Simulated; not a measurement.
# What other settings do to the phonons of TiSeS monolayer, Janus, part 2 of 2

Which inputs matter for the phonons of TiSeS monolayer, Janus, and which break the run?

DFT LDA, scalar-relativistic, plane waves, PAW; PAW set soft_1.

So far, highest frequency on the path or at a solved wavevector (cm⁻¹): step 3 (response at finite wavevector) 378.

### Step 5. Test: a typed displacement of 0.08 Å

The change under test: a typed displacement of 0.08 Å. A short step drowns in force noise and a long one picks up anharmonic terms. Against the base run the input also has finite displacements, to which this key belongs, in place of linear response, in a 2×2×1 supercell.

This step: DFT LDA, scalar-relativistic, plane waves, PAW; PAW set soft_1.

Contents of input.yaml:

```yaml
crystal:
  lattice:
    - [3.3719613617, 0.0, 0.0]
    - [-1.6859806809, 2.9202041998, 0.0]
    - [0.0, 0.0, 30.0]
  atoms:
    - { symbol: Ti, position: [0.0, 0.0, 0.3353018102] }
    - { symbol: S, position: [0.3333333333, 0.6666666667, 0.3799582103] }
    - { symbol: Se, position: [0.6666666667, 0.3333333333, 0.2814066462] }
  periodic: [true, true, false]
kpoints:
  mp_grid: { grid: [18, 18, 1] }
hamiltonian:
  xc: lda
  pseudopotentials: { kind: paw, paw: { folder: soft_1 }, xc_functional: pbe }
scf:
  occupations: { method: methfessel_paxton, width: 0.2 }
output:
  eigenvalues: true
phonons:
  method: fd
  supercell: [2, 2, 1]
  temperatures: { t_max: 1000, t_step: 50 }
  qpath:
    path:
      - [0.0, 0.0, 0.0]
      - [0.5, 0.0, 0.0]
      - [0.33333333, 0.33333333, 0.0]
      - [0.0, 0.0, 0.0]
    npoints: 10
  amplitude: 0.08
```

Launch:

```sh
$ dft run input.yaml --threads 4 --pin off --max-ram 16384MiB --backend cpu --events-out ev --progress --plain --runs-dir out
```

Numbers of over 12 decimals in the logs are rounded to 6 here.

Output:

```text
Engine: dft, aarch64-unknown-linux-gnu
Pseudopotentials: kind: paw
Pseudopotential: Ti, paw, valence charge 12, recommended cutoff 420 eV (normal), soft_1/Ti.paw
Pseudopotential: S, paw, valence charge 6, recommended cutoff 420 eV (normal), soft_1/S.paw
Pseudopotential: Se, paw, valence charge 16, recommended cutoff 420 eV (normal), soft_1/Se.paw
Functional definition: SPW92
  exchange = slater_x
  correlation = pw_c
Crystal: 12 atoms, lattice volume = 1181.618 Å³
Basis set: ecut = 420 eV, 23177 PW (Γ)
Bands: 84, of which v1, the nominal top of the filled ones, is band 68 counted from 1 (67 counted from 0)
Symmetry: 24 space group operations
k-points: 12 of 81 (time reversal used)
Non-local potential: Ti, projectors of the file, l = 0: 3, l = 1: 2, l = 2: 3, l = 3: 1
Non-local potential: S, projectors of the file, l = 0: 2, l = 1: 2, l = 2: 1
Non-local potential: Se, projectors of the file, l = 0: 2, l = 1: 2, l = 2: 3, l = 3: 1
PAW form: soft (Blöchl's): semilocal exchange-correlation on the pseudo side does not see the compensation charge
PAW frozen core: Ti, regenerated for the run's functional, and the local potential with it (the file was generated under x = pbe(κ = 0.804, μ = 0.219515), c = pbe(β = 0.066725))
PAW frozen core: S, regenerated for the run's functional, and the local potential with it (the file was generated under x = pbe(κ = 0.804, μ = 0.219515), c = pbe(β = 0.066725))
PAW frozen core: Se, regenerated for the run's functional, and the local potential with it (the file was generated under x = pbe(κ = 0.804, μ = 0.219515), c = pbe(β = 0.066725))
PAW one-centre angular grid: Ti, 590 points (default); XC on 64 Gauss nodes
PAW one-centre angular grid: S, 110 points (default); XC on 64 Gauss nodes
PAW one-centre angular grid: Se, 590 points (default); XC on 64 Gauss nodes
Initial density: handed on by an earlier stage of this run
Initial wavefunctions: those handed on with the density
Functional: x = slater, c = lda
SCF iter   1: F=—  HF=-34826.968206 eV  |F-HF|=—  |Δ(HF+E_count)|=         —  Δρ=1.10e-7  dr2=1.24e-10  ethr=7.35e-12  ⟨swp⟩=3.5  Hψ=2594  notcnv=0
preconditioner: auto → LDOS  [metal: Δε(μ)=0.014 eV  Ē_g=7.098 eV  σ=0.200 eV  W_gap=0.06  n_scr=126 (ndim 8)  ℏωp=8.6 eV  f_vac=0.774  D(μ)=3.87/eV (n_scr^D=6)  β→1.0]
SCF iter   2: F=-34826.968206 eV  HF=-34826.968206 eV  |F-HF|=4.15e-10  |Δ(HF+E_count)|=  3.57e-10  S|Δr|=    0.00e0  Δρ=7.00e-8  dr2=1.47e-10  ethr=1.00e-12  ⟨swp⟩=6.2  Hψ=3918  notcnv=0
SCF 1 converged in 2 iterations: F = -34826.968206 eV  dr2 = 1.47e-10
[...]
phonons: the bands overlap, so this run is a metal and interpolates without the dipole-dipole term. If the crystal is really an insulator or semiconductor, its LO-TO splitting is missing
Symmetry: 2 space group operations
k-points: 25 of 81 (time reversal used)
[...]
SCF 2 converged in 10 iterations: F = -34826.939051 eV  dr2 = 2.82e-11
[...]
SCF 3 converged in 9 iterations: F = -34826.942253 eV  dr2 = 7.62e-11
[...]
SCF 4 converged in 10 iterations: F = -34826.944562 eV  dr2 = 8.96e-12
[...]
SCF 5 converged in 9 iterations: F = -34826.939439 eV  dr2 = 9.10e-12
[...]
SCF 6 converged in 10 iterations: F = -34826.944432 eV  dr2 = 1.10e-11
[...]
SCF 7 converged in 8 iterations: F = -34826.947957 eV  dr2 = 6.11e-11
[...]
the harmonic batch is solved at displacements of 0.04 Å and a dr2 threshold of 1.0e-9 eV too, to whose constants those of the typed 0.08 Å and 1.0e-9 eV are held (scf.occupations.method, Limitations)
[...]
SCF 8 converged in 2 iterations: F = -34826.968206 eV  dr2 = 1.47e-10
[...]
```

Wall time 7.3 min (4 threads of Arm Neoverse V1, shared host); peak memory 3.4 GiB.

The run was cut off at the time limit after its SCF cycle had converged; no result of it is taken.

The program's message: “Warning:”

### Step 6. Test: Fermi-Dirac smearing 0.025 eV

The change under test: Fermi-Dirac smearing 0.025 eV. Smearing changes how the states near the Fermi level or the gap screen a displacement. Against the base run the input also has a 2×2×1 q mesh.

input.yaml, as its differences from that of step 5:

```diff
@@ -16,3 +16,3 @@
 scf:
-  occupations: { method: methfessel_paxton, width: 0.2 }
+  occupations: { method: fermi_dirac, width: 0.025 }
 output:
@@ -20,4 +20,4 @@
 phonons:
-  method: fd
-  supercell: [2, 2, 1]
+  method: dfpt
+  qmesh: [2, 2, 1]
   temperatures: { t_max: 1000, t_step: 50 }
@@ -30,2 +30 @@
     npoints: 10
-  amplitude: 0.08
```

Output:

```text
[...]
Crystal: 3 atoms, lattice volume = 295.404 Å³
Basis set: ecut = 420 eV, 5825 PW (Γ), exchange–correlation on 48×48×432 points (8 copies of the dense FFT grid, shifted against one another)
Bands: 21, of which v1, the nominal top of the filled ones, is band 17 counted from 1 (16 counted from 0)
Symmetry: 6 space group operations
k-points: 37 of 324 (time reversal used)
[...]
SCF iter   1: F=—  HF=-8707.498311 eV  |F-HF|=—  |Δ(HF+E_count)|=         —  Δρ=2.47e-2  dr2=2.45e0  ethr=3.10e-3  ⟨swp⟩=17.5  Hψ=7053  notcnv=0
[...]
SCF iter  12: F=-8706.743176 eV  HF=-8706.743176 eV  |F-HF|=6.33e-10  |Δ(HF+E_count)|=   3.25e-9  Δρ=3.98e-8  dr2=5.09e-12  ethr=1.00e-12  ⟨swp⟩=12.8  Hψ=5750  notcnv=0
SCF 1 converged in 12 iterations: F = -8706.743176 eV  dr2 = 5.09e-12
[...]
SCF converged after 12 iterations
Free energy (F): -8706.743176 eV
[...]
Internal energy: -8706.741215 eV  (E = F + TS)
E sigma→0 (E₀):  -8706.742195 eV
Entropy (-TS):   -0.001961 eV (-0.654 meV/atom)
Fermi energy:    -5.602670 eV
[...]
--- Band table (eV; the first three rows and the last of 37) ---
  k-point 0: bands = [... 13 lower, -8.2770, -7.3336, -5.1326, -5.1326, -5.0076, -5.0076, -4.6266, -1.7274]
  k-point 1: bands = [... 13 lower, -8.2662, -7.1976, -5.6079, -5.4582, -4.9201, -4.6940, -4.4516, -1.9286]
  k-point 2: bands = [... 13 lower, -8.2382, -6.9797, -6.3441, -5.8182, -4.9609, -4.3742, -4.2296, -2.3264]
  k-point 36: bands = [... 13 lower, -9.8480, -8.5081, -8.1428, -8.0024, -4.3498, -4.0537, -3.9766, -2.4122]
[...]
ASR residual: 3.201e-5 → 0.000e0 eV/Å²; symmetrization residual: 3.790e-5 eV/Å²
  ASR residual per site (eV/Å²): 1.69e-5 3.20e-5 5.53e-6
  Γ frequencies (cm⁻¹): 0.00 0.00 0.00 136.50 136.50 242.89 242.89 248.59 377.56
--- Phonons (arbitrary-q DFPT): 2 irreducible q on the 2×2×1 mesh ---
[...]
interpolated dispersion: 31 rows × 9 modes
[...]
```

It took 4.1 min on 4 threads; peak memory 1.6 GiB.

This step gave:

```
sum-rule residual before enforcement                    : 3.20e-5 eV/Å²
lowest frequency on the path                            : -51.39 cm⁻¹
highest frequency on the path or at a solved wavevector : 377.6 cm⁻¹
highest optical mode at the zone centre (no LO-TO term) : 377.6 cm⁻¹
lowest optical zone-centre mode                         : 136.5 cm⁻¹
lowest mode on the q mesh (acoustic modes at Γ apart)   : -51.39 cm⁻¹
```

Frequencies (cm⁻¹) solved at each irreducible wavevector; negative means imaginary. Frequencies by wavevector, by row:

```
q in reciprocal lattice units  star  mode 1  mode 2  mode 3  mode 4  mode 5  mode 6  mode 7  mode 8  mode 9
                        0 0 0     1       0       0       0   136.5   136.5   242.9   242.9   248.6   377.6
                     0 -0.5 0     3   -51.4   104.3   133.6   167.4   212.7   231.2   233.2   315.9     362
```

Patterns of degenerate modes are one choice out of their space. Modes at Γ, with each element's share of the kinetic energy:

```
mode  frequency (cm⁻¹)  symmetry  Ti %  S %  Se %
   1               0.0  acoustic    30   20    50
   2               0.0  acoustic    30   20    50
   3               0.0  acoustic    30   20    50
   4             136.5         E    46    6    47
   5             136.5         E    46    6    47
   6             242.9         E    24   74     3
   7             242.9         E    24   74     3
   8             248.6        A1    15   37    48
   9             377.6        A1    55   42     3
```

With Fermi-Dirac smearing 0.025 eV the modes at Γ move by up to 1.5 cm⁻¹.

### Step 7. Summary of results

```yaml
highest_optical_mode_at_the_zone_centre_no_lo_to_term_base: 377 cm⁻¹
lowest_optical_zone_centre_mode_base: 138 cm⁻¹
highest_optical_mode_at_the_zone_centre_no_lo_to_term_fermi_dirac_smearing_0p025_ev: 378 cm⁻¹
lowest_optical_zone_centre_mode_fermi_dirac_smearing_0p025_ev: 136 cm⁻¹
```

With a supercell key the run was refused at the start: a supercell asked of linear response. With a typed displacement of 0.08 Å the run was stopped at its time limit after 436 s, which says nothing on the setting. With Fermi-Dirac smearing 0.025 eV the modes at Γ move by up to 1.5 cm⁻¹. The base run itself has imaginary modes: it ran to its end, but the structure is not a minimum. With no gap, or one that is small against the smearing, the frequencies hang on the k mesh and the smearing, most of all near Kohn anomalies. In a sheet or slab the interpolated bending branch near Γ is rough, since the rotational sum rule isn't imposed. A semilocal functional can close a gap that the real compound would have, so the metallic treatment may be an artefact of the level. The PAW files were made for PBE and serve the other functionals too. A phonon run warned that its eigensolver left some bands unconverged in a pass. The starting cell was built on a prototype and not taken from a measurement. These are harmonic frequencies at zero temperature: anharmonic shifts, linewidths and thermal expansion are left out.

[Logs are printed without paths, hosts, clocks, repeated set-up lines and the standing remarks that a program may print on its own settings, such as how far it seeks lower states.]

[Hosts, paths, dates, database ids (printed as entryN), source tags and the programs' standing remarks are cut or masked in the printed files.]
